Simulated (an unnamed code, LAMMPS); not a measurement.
# Molecular dynamics of liquid methanol at 298 K (96 atoms), part 3 of 3

Wanted: a short trajectory of liquid methanol at 298 K (96 atoms) with its pair distributions.

unnamed code; Kohn-Sham DFT, LDA, PAW (set soft_2), plane waves.

The cell: 16 C, 16 O and 64 H. The network of contacts between molecules at the start is that of the classical potential that made the cell. The functional has no dispersion term. The density was typed from a rule of thumb and may lie off the real one at this temperature. Only the Γ point is sampled, in a cell whose shortest periodic width is 10 Å.

So far, density (g/cm³): step 5 (local order late in the run) 0.791.

**6. Single point at the last frame**

The last frame is solved once more, with the analyses that the dynamics left out.

File input.yaml:

```yaml
crystal:
  lattice:
    - [10.24796, 0.0, 0.0]
    - [0.0, 10.24796, 0.0]
    - [0.0, 0.0, 10.24796]
  atoms:
    - { symbol: C, position: [0.68237, 0.39634, 0.89953] }
    - { symbol: O, position: [0.59547, 0.47531, 0.9582] }
    - { symbol: H, position: [0.76745, 0.38527, 0.96038] }
    - { symbol: H, position: [0.71331, 0.43126, 0.79974] }
    - { symbol: H, position: [0.63415, 0.29841, 0.87979] }
    - { symbol: H, position: [0.61796, 0.50014, 0.05352] }
    - { symbol: C, position: [0.54381, 0.63465, 0.68884] }
    - { symbol: O, position: [0.53992, 0.69541, 0.81219] }
    - { symbol: H, position: [0.55623, 0.52952, 0.67828] }
    - { symbol: H, position: [0.62106, 0.67916, 0.6247] }
    - { symbol: H, position: [0.44541, 0.65133, 0.64358] }
    - { symbol: H, position: [0.54777, 0.62664, 0.87353] }
    - { symbol: C, position: [0.11653, 0.39014, 0.96698] }
    - { symbol: O, position: [0.10852, 0.42814, 0.09675] }
    - { symbol: H, position: [0.21391, 0.40582, 0.92827] }
    - { symbol: H, position: [0.04406, 0.42253, 0.89471] }
    - { symbol: H, position: [0.11827, 0.28183, 0.95818] }
    - { symbol: H, position: [0.02086, 0.47327, 0.11805] }
    - { symbol: C, position: [0.02607, 0.99464, 0.92697] }
    - { symbol: O, position: [0.08939, 0.90192, 0.84722] }
    - { symbol: H, position: [0.10948, 0.04882, 0.97659] }
    - { symbol: H, position: [0.9711, 0.94254, 0.00264] }
    - { symbol: H, position: [0.96024, 0.06757, 0.87431] }
    - { symbol: H, position: [0.16318, 0.95395, 0.80883] }
    - { symbol: C, position: [0.45002, 0.90756, 0.49302] }
    - { symbol: O, position: [0.512, 0.89572, 0.37032] }
    - { symbol: H, position: [0.42259, 0.80909, 0.51711] }
    - { symbol: H, position: [0.35771, 0.96413, 0.4861] }
    - { symbol: H, position: [0.50207, 0.95404, 0.57644] }
    - { symbol: H, position: [0.54868, 0.97963, 0.34484] }
    - { symbol: C, position: [0.30653, 0.22927, 0.22637] }
    - { symbol: O, position: [0.2656, 0.35192, 0.27176] }
    - { symbol: H, position: [0.36061, 0.19456, 0.3145] }
    - { symbol: H, position: [0.38671, 0.24749, 0.14748] }
    - { symbol: H, position: [0.23574, 0.15619, 0.19793] }
    - { symbol: H, position: [0.1981, 0.38791, 0.20828] }
    - { symbol: C, position: [0.87314, 0.79174, 0.61076] }
    - { symbol: O, position: [0.94223, 0.72831, 0.71986] }
    - { symbol: H, position: [0.77314, 0.81636, 0.64359] }
    - { symbol: H, position: [0.86069, 0.72856, 0.52296] }
    - { symbol: H, position: [0.92316, 0.88393, 0.58938] }
    - { symbol: H, position: [0.00276, 0.77743, 0.77893] }
    - { symbol: C, position: [0.58402, 0.20729, 0.46677] }
    - { symbol: O, position: [0.59449, 0.14365, 0.34256] }
    - { symbol: H, position: [0.55465, 0.30965, 0.45274] }
    - { symbol: H, position: [0.6784, 0.19964, 0.52291] }
    - { symbol: H, position: [0.51227, 0.15822, 0.53197] }
    - { symbol: H, position: [0.68682, 0.16309, 0.3169] }
    - { symbol: C, position: [0.93431, 0.16955, 0.23962] }
    - { symbol: O, position: [0.83408, 0.20679, 0.32604] }
    - { symbol: H, position: [0.0195, 0.24046, 0.23721] }
    - { symbol: H, position: [0.90785, 0.16169, 0.13424] }
    - { symbol: H, position: [0.9623, 0.07334, 0.27183] }
    - { symbol: H, position: [0.86451, 0.26433, 0.39526] }
    - { symbol: C, position: [0.17874, 0.53311, 0.61854] }
    - { symbol: O, position: [0.04956, 0.49054, 0.62947] }
    - { symbol: H, position: [0.23745, 0.44533, 0.59893] }
    - { symbol: H, position: [0.20619, 0.55992, 0.71645] }
    - { symbol: H, position: [0.19538, 0.61387, 0.55447] }
    - { symbol: H, position: [0.00252, 0.56706, 0.66678] }
    - { symbol: C, position: [0.94665, 0.56493, 0.33556] }
    - { symbol: O, position: [0.91033, 0.52067, 0.21161] }
    - { symbol: H, position: [0.95801, 0.66944, 0.33197] }
    - { symbol: H, position: [0.03699, 0.51421, 0.37198] }
    - { symbol: H, position: [0.8711, 0.53106, 0.41023] }
    - { symbol: H, position: [0.81351, 0.53058, 0.19728] }
    - { symbol: C, position: [0.64218, 0.68646, 0.15468] }
    - { symbol: O, position: [0.65774, 0.5504, 0.18518] }
    - { symbol: H, position: [0.67434, 0.71247, 0.0516] }
    - { symbol: H, position: [0.70112, 0.74755, 0.22126] }
    - { symbol: H, position: [0.54151, 0.7185, 0.16936] }
    - { symbol: H, position: [0.55858, 0.52234, 0.22445] }
    - { symbol: C, position: [0.66308, 0.02897, 0.82059] }
    - { symbol: O, position: [0.54884, 0.95667, 0.81166] }
    - { symbol: H, position: [0.67801, 0.08228, 0.91475] }
    - { symbol: H, position: [0.66124, 0.10307, 0.74332] }
    - { symbol: H, position: [0.75344, 0.96426, 0.79729] }
    - { symbol: H, position: [0.56732, 0.85705, 0.82822] }
    [... 12 atom lines left out ...]
    - { symbol: C, position: [0.31236, 0.18411, 0.74378] }
    - { symbol: O, position: [0.29981, 0.05339, 0.78545] }
    - { symbol: H, position: [0.21749, 0.23372, 0.75911] }
    - { symbol: H, position: [0.34294, 0.19767, 0.64478] }
    - { symbol: H, position: [0.37868, 0.24334, 0.80098] }
    - { symbol: H, position: [0.38894, 0.00755, 0.77279] }
kpoints:
  mp_grid: { grid: [1, 1, 1] }
hamiltonian:
  xc: lda
scf:
  occupations: { method: fermi_dirac, width: 0.05 }
output:
  forces: true
  stress: true
  populations: true
  dos:
    method: { smearing: { sigma: 0.08 } }
    de: 0.1
    projected: { site_lists: { C: [C], H: [H], O: [O] } }
  eigenvalues: true
  write_density: true
  write_potential: true
  volumetric_format: npy
```

On the command line:

```sh
> dft run input.yaml --threads 4 --pin off --max-ram 8192MiB --backend cpu --events-out ev --progress --plain --runs-dir out
```

What it wrote:

```text
[...]
Crystal: 96 atoms, lattice volume = 1076.248 Å³
Basis set: ecut = 420 eV, 21079 PW (Γ)
Bands: 208, of which v1, the nominal top of the filled ones, is band 112 counted from 1 (111 counted from 0)
Symmetry: 1 space group operations
[...]
k-points: 1
[...]
SCF iter   1: F=—  HF=-13769.655321 eV  |F-HF|=—  |Δ(HF+E_count)|=         —  Δρ=8.70e-3  dr2=5.52e-1  ethr=1.77e-3  ⟨swp⟩=6.0  Hψ=972  notcnv=0  defer=37
[...]
SCF iter  10: F=-13769.473105 eV  HF=-13769.473105 eV  |F-HF|=4.28e-8  |Δ(HF+E_count)|=   1.29e-7  Δρ=1.15e-6  dr2=1.80e-8  ethr=4.46e-11  ⟨swp⟩=10.0  Hψ=1097  notcnv=0
SCF 1 converged in 10 iterations: F = -13769.473105 eV  dr2 = 1.80e-8
[...]
SCF converged after 10 iterations
Free energy (F): -13769.473105 eV
[...]
Internal energy: -13769.473105 eV  (E = F + TS)
E sigma→0 (E₀):  -13769.473105 eV
Fermi energy:    0.090169 eV
[...]
--- Forces (eV/Å), atoms counted from 1 ---
  atom   1  C     -0.13979653    -1.40675152    -1.53445541
  atom   2  O     -1.74138489     1.93492859     0.65216201
  atom   3  H      0.95340118    -0.44391226     0.30046278
  atom   4  H     -0.01804852     0.06072545     0.56766558
  atom   5  H      0.64090206     0.35017111     0.21091519
  atom   6  H      0.33524269    -0.40918973    -0.59058139
  atom   7  C     -0.80779832     1.45560531    -1.26620957
  atom   8  O      0.33600076     0.75590287    -1.47015558
  atom   9  H      0.30141055    -0.51712676     0.96310853
  atom  10  H     -0.52317565    -0.09052737     0.35013245
  atom  11  H      0.52545078     0.07648027    -0.14848253
  atom  12  H      0.42341755    -1.67382148     1.89257425
  atom  13  C      0.73808432    -1.69278172    -0.27374006
  atom  14  O     -1.12162569     0.81394681    -0.21226782
[...]
atom  95  H      0.74923813     0.06030393     0.73951689
  atom  96  H     -0.92775154     0.58278652     0.65733084
  max |Σ_I F_I| component: 1.43e-4 eV/Å
--- Stress (GPa, compression-positive) ---
       -0.396363       0.211138       0.012308
        0.211138      -0.362327       0.211434
        0.012308       0.211434      -1.244084
  P = ⅓ Tr σ = -0.6676 GPa (-6.676 kbar)
--- Band table (eV) ---
[...]
--- Löwdin populations: 96 sites ---
  site symbol       q [e]
     0      C      4.2270
     1      O      6.5194
     2      H      0.8226
[...]
95      H      0.6187
  spilling = 0.012397 (of n_electrons = 224.000000)
```

Elapsed: 8.8 s, on 4 threads of Arm Neoverse V2, shared host; peak memory 0.92 GiB.

Numbers from this run:

```
free energy                                      : -13769.4731 eV
free energy per atom                             : -143.4320 eV/atom
SCF cycles                                       : 10
pressure                                         : -0.6676 GPa
r.m.s. force component                           : 0.7101 eV/Å
longest force                                    : 3.338 eV/Å
Fermi energy                                     : 0.09017 eV
gap (highest filled to lowest empty level) : 4.247 eV
spilling of the projection                       : 0.0124
```

Length of the force by element:

```
element  coordination  atoms  mean length of the force (eV/Å)  spread   least  most
      C           all     16                             1.75   0.609   0.934  3.34
      H           all     64                            0.804   0.448  0.0463  2.56
      O           all     16                             1.38   0.595   0.344  2.68
```

Löwdin charges by element (they lack the spilled electrons, 0.029 e an atom on average):

```
element  coordination  atoms  mean charge (e)  spread   least    most
      C           all     16           -0.252  0.0156  -0.289  -0.227
      H           all     64            0.232  0.0872   0.145   0.400
      O           all     16           -0.503  0.0239  -0.550  -0.463
```

Density of states as counts of states in windows of 1 eV (from the Fermi level), total and the larger projections:

```
from (eV)  to (eV)  total   O p   C p  H s
      -10       -9   20.1   9.2   5.3  4.6
       -9       -8    8.2   3.5   2.5  1.8
       -8       -7   37.6  11.3  17.1  8.1
       -7       -6   26.1   8.5  11.6  5.2
       -6       -5    9.9   2.4   3.7  3.3
       -5       -4   15.1   7.0   3.4  3.8
       -4       -3   19.9  13.7   2.2  3.4
       -3       -2   19.1  14.2   1.6  3.0
       -2        2    0.0   0.0   0.0  0.0
        2        3    6.8   0.2   1.0  2.4
        3        4   18.4   0.6   2.7  5.6
        4        5   21.4   0.6   3.5  6.2
```

The curve was stored every 0.10 eV, coarse against its broadening of 0.08 eV, so these counts are rough.

Between -23 and -10 eV lie 68 more states.

The levels nearest the highest filled one (over half full), pooled over k-points and spins:

```
level less the highest filled one (eV)  occupation
                                -0.746           2
                                -0.665           2
                                -0.589           2
                                -0.398           2
                                -0.216           2
                                     0           2
                                  4.25           0
                                  4.90           0
                                  4.97           0
                                  5.14           0
                                  5.24           0
                                  5.31           0
```

Valence density in the bc plane at fractional x = 0.548, with atoms of C and O and H within 0.2 Å of it. It is the smooth field of the valence electrons, not physical close to the nuclei.

Ten steps, logarithmic in the rise over the least value, from '_' (0.0 e/Å³) to '@' (6.4 e/Å³), each cell a mean:
```
____________________..--**%%%%**--....____________________
....____________......--++####++--::----::....____....::::
==::..__________......::--====----==******==--::::--==++++
##==::..________................::==##%%@@%%++--==**##@@@@
##==::..______________________..::==**@@@@@@**--==**%%@@@@
**--....____________________..::--==**##%%**==::::==**%%%%
--....____________________..--++********++==::......--====
..________________________..==**########++--..______......
..________________________..--==++++****++--..______..::::
::......::::::..____________..::::----==--::..__....::----
::....--++++==--::..__________..............____..::--==--
....::==**##**++==--::..____..........________....::------
......--++**##******--..__....::::::::....____..::--==--::
::..::==++********++--..__....::::------::....::==****++--
==--==******++==----....__....::::--====::....--**%%%%##**
++--++##%%##==::....____..::::::::::--::......--++%%%%####
--::==**##**==::________..------::........__....--++++++==
....::--==--::..________..--====--::..............::::::..
______......____________..::==**==--::--====::..__________
__________________________..--==--::--==****==..__________
__________________________..::::::::::==++++--..__________
__________________________............------::..__________
______________________..::----::..__..........____________
____________________..::==++++==::..______________________
```
Columns run along b (10.2 Å), rows up along c (10.2 Å). Atoms in or near the plane, at fractional coordinates: C at (0.63, 0.69), O at (0.70, 0.81), H at (0.53, 0.68), H at (0.63, 0.87), H at (0.98, 0.34), H at (0.31, 0.45), H at (0.72, 0.17), H at (0.52, 0.22), O at (0.96, 0.81), H at (0.86, 0.83).

Electrostatic potential energy in the bc plane at fractional x = 0.548, with atoms of C and O and H within 0.2 Å of it. With pseudopotentials it is smooth inside the atoms' cores, unlike the true potential.

Ten even steps from '_' (-40 eV) to '@' (5 eV), each cell a mean:
```
@@@@@@@@@@@@@@@@@@@@@@@@##----##@@@@@@@@@@@@@@@@@@@@@@@@@@
@@@@@@@@@@@@@@@@@@@@@@@@%%++==%%@@%%##%%@@@@@@@@@@@@@@@@@@
@@@@@@@@@@@@@@@@@@@@@@@@@@@@@@@@%%++..==**%%@@@@%%%%%%####
==%%@@@@@@@@@@@@@@@@@@@@@@@@@@@@@@**::____::%%%%==----____
::%%@@@@@@@@@@@@@@@@@@@@@@@@@@@@@@%%++____..##%%++==::____
##@@@@@@@@@@@@@@@@@@@@@@@@@@@@@@%%##++::..++%%@@@@%%##----
@@@@@@@@@@@@@@@@@@@@@@@@@@@@%%****::____++%%@@@@@@@@@@@@@@
@@@@@@@@@@@@@@@@@@@@@@@@@@@@**__::..____++%%@@@@@@@@@@@@@@
@@@@@@@@@@@@@@@@@@@@@@@@@@@@%%**##++--==##@@@@@@@@@@@@@@@@
@@@@@@@@@@@@@@@@@@@@@@@@@@@@@@@@@@%%%%%%@@@@@@@@@@@@@@%%%%
@@@@@@%%**##%%%%@@@@@@@@@@@@@@@@@@@@@@@@@@@@@@@@@@@@@@%%%%
@@@@@@%%**----**%%%%@@@@@@@@@@@@@@@@@@@@@@@@@@@@@@@@@@@@@@
@@@@@@%%**____::--..##@@@@@@@@@@@@@@@@@@@@@@@@@@@@@@%%@@@@
@@@@@@@@##--::++++--##@@@@@@@@@@@@@@%%%%@@@@@@@@@@##**##@@
##@@@@##++**##%%@@@@@@@@@@@@@@@@@@%%####@@@@@@@@##::__--++
--%%%%==::==%%@@@@@@@@@@@@@@@@@@@@@@%%%%@@@@@@@@%%--..::__
##@@@@##++##@@@@@@@@@@@@@@@@@@%%@@@@@@@@@@@@@@@@@@%%####**
@@@@@@@@@@@@@@@@@@@@@@@@@@@@##++##@@@@@@@@@@@@@@@@@@@@@@@@
@@@@@@@@@@@@@@@@@@@@@@@@@@%%==__++%%@@@@%%%%@@@@@@@@@@@@@@
@@@@@@@@@@@@@@@@@@@@@@@@@@@@%%##%%@@@@%%::..##@@@@@@@@@@@@
@@@@@@@@@@@@@@@@@@@@@@@@@@@@@@@@@@@@@@%%++++%%@@@@@@@@@@@@
@@@@@@@@@@@@@@@@@@@@@@@@@@@@@@@@@@@@@@@@@@@@@@@@@@@@@@@@@@
@@@@@@@@@@@@@@@@@@@@@@@@@@@@@@@@@@@@@@@@@@@@@@@@@@@@@@@@@@
@@@@@@@@@@@@@@@@@@@@@@@@@@####%%@@@@@@@@@@@@@@@@@@@@@@@@@@
```
Columns run along b (10.2 Å; values clipped at the 3rd and 97th percentile), rows up along c (10.2 Å). Atoms in or near the plane, at fractional coordinates: C at (0.63, 0.69), O at (0.70, 0.81), H at (0.53, 0.68), H at (0.63, 0.87), H at (0.98, 0.34), H at (0.31, 0.45), H at (0.72, 0.17), H at (0.52, 0.22), O at (0.96, 0.81), H at (0.86, 0.83).

Mean Löwdin charges: C -0.25, H +0.23, O -0.50 e (they miss 1.2 % of the electrons, so they add up to more than the cell's charge). The largest share in the top eV of filled states is O p (75 % of the projected weight), and in the lowest eV of empty states H s (51 % of the projected weight).

The surroundings of C31, which bears the longest force, nearest first, numbered as they follow in the input and with coordinates relative to it.

```
atom      x      y      z  distance (Å)  bonds  Löwdin charge (e)     Fx     Fy  Fz (eV/Å)
 C31   0.00   0.00   0.00          0.00      4              -0.26   3.24   0.65       0.46
 H35  -0.73  -0.75  -0.29          1.08      1               0.20  -0.79   0.06      -0.23
 H33   0.55  -0.36   0.90          1.12      1               0.21  -0.02  -0.62      -0.72
 H34   0.82   0.19  -0.81          1.17      1               0.17  -1.24  -0.69       0.82
 O32  -0.42   1.26   0.47          1.40      2              -0.47  -1.55  -0.15      -0.14
 H36  -1.11   1.63  -0.19          1.98      1               0.37   0.06   0.18      -0.29
 H84   0.68   2.01   0.54          2.19      1               0.37  -0.32   0.00      -0.34
 H51  -2.94   0.11   0.11          2.95      1               0.17  -0.63  -0.58       0.36
 O80   1.46   2.71   0.59          3.14      2              -0.46   0.39   0.42      -1.00
 O14  -2.03   2.04  -1.33          3.17      2              -0.49  -1.12   0.81      -0.21
```

The column of bonds counts only the pairs H-C within 1.34 Å, H-O within 1.21 Å, C-O within 1.73 Å; other neighbours, such as metal atoms beside each other in a compound, aren't counted, and periodic images can show an atom twice.

**7. Results**

| Item | Value |
| --- | --- |
| mean temperature, second half | 293.9 K |
| temperature swing, second half | 21.65 K |
| free energy per atom | -143.4320 eV/atom |
| pressure | -0.6676 GPa |
| r.m.s. force component | 0.7101 eV/Å |
| gap (highest filled to lowest empty level) | 4.247 eV |
| wall time of the 3 DFT runs | 34 min |

Over the second half of 467 fs the temperature averages 294 K with swings of 22 K r.m.s. The run spans 0.47 ps, too short for its means to be equilibrium values. Counting bonds as in the table, all C atoms have 4, all H atoms have 1 and all O atoms have 2 bonded neighbours. The highest filled and lowest empty levels differ by 4.25 eV (at Γ alone); a local or semilocal functional tends to put such gaps too low. In a disordered cell it changes from sample to sample and from frame to frame.

Caveats: The network of contacts between molecules at the start is that of the classical potential that made the cell; DFT moved the atoms only locally, and no bond changed. The pressure of a single frame lacks the kinetic term, about 0.36 GPa here.

[Logs are printed without paths, hosts, clocks, repeated set-up lines and the standing remarks that a program may print on its own settings, such as how far it seeks lower states.]

[Hosts, paths, dates, database ids (printed as entryN), source tags and the programs' standing remarks are cut or masked in the printed files.]
